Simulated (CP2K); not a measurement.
Consider acetone at its PBE geometry (Å).

```xyz
10

C    -1.2756   -0.1200   -0.2189
C    -0.0326    0.0093    0.6404
C     1.2932    0.1105   -0.0890
O    -0.0984    0.0370    1.8651
H    -1.2055   -1.0045   -0.8696
H    -1.3664    0.7512   -0.8857
H    -2.1665   -0.1940    0.4127
H     2.1145    0.1867    0.6304
H     1.4430   -0.7670   -0.7359
H     1.2943    0.9908   -0.7496
```

Method: CP2K XAS_TDP, all-electron GAPW, PBEh(45%), aug-cc-pVDZ, TDA, GW2X-corrected core level, no relativity.

Q: Predict the bright core excitations at the C K edge.

Leading lines: C1 291.25 eV and C2 288.65 eV. The leading line of an atom is its first one with 35 % of the strongest within 2.5 eV of its lowest line over the strength cut. Core ionisation energies at this level: C1 292.56 and C2 295.31 eV.

The first six lines of each atom with a strength over 0.0015:

```tsv
atom	energy (eV)	states	strength, one atom	above the computed threshold
C1 (bonded to C and 3 H), 2 alike	290.26	1	0.0064	
	291.25	1	0.0213	
	291.31	1	0.0179	
	291.75	1	0.0048	
	292.09	1	0.0037	
	292.44	1	0.0063	
C2 (bonded to 2 C and O)	288.65	1	0.0704	
	294.45	1	0.0028	
	294.82	1	0.0034	
	294.85	1	0.0030	
	295.25	1	0.0057	
	295.94	1	0.0036	yes
```

Lines are vertical, at one geometry, with no vibrational structure. GW2X ionisation energies and lines can be off by 1 to 2 eV either way, and a good line position may hide errors that cancel. These values hold no scalar relativity, about 0.1 eV for C 1s. Rydberg lines, and the discretised continuum above threshold, depend on the basis and the box.

The run (CP2K, core-level spectrum, PBEh(45%), all-electron, C3H6O, 10 atoms, basis aug-cc-pVDZ) took 15 s on 4 threads of Arm Neoverse V1, shared host.

[Banner, clock and machine lines of the logs are left out without a mark of their own.]

[Logs are printed without paths, hosts, clocks, repeated set-up lines and the standing remarks that a program may print on its own settings, such as how far it seeks lower states.]

[Hosts, paths, dates, database ids (printed as entryN), source tags and the programs' standing remarks are cut or masked in the printed files.]
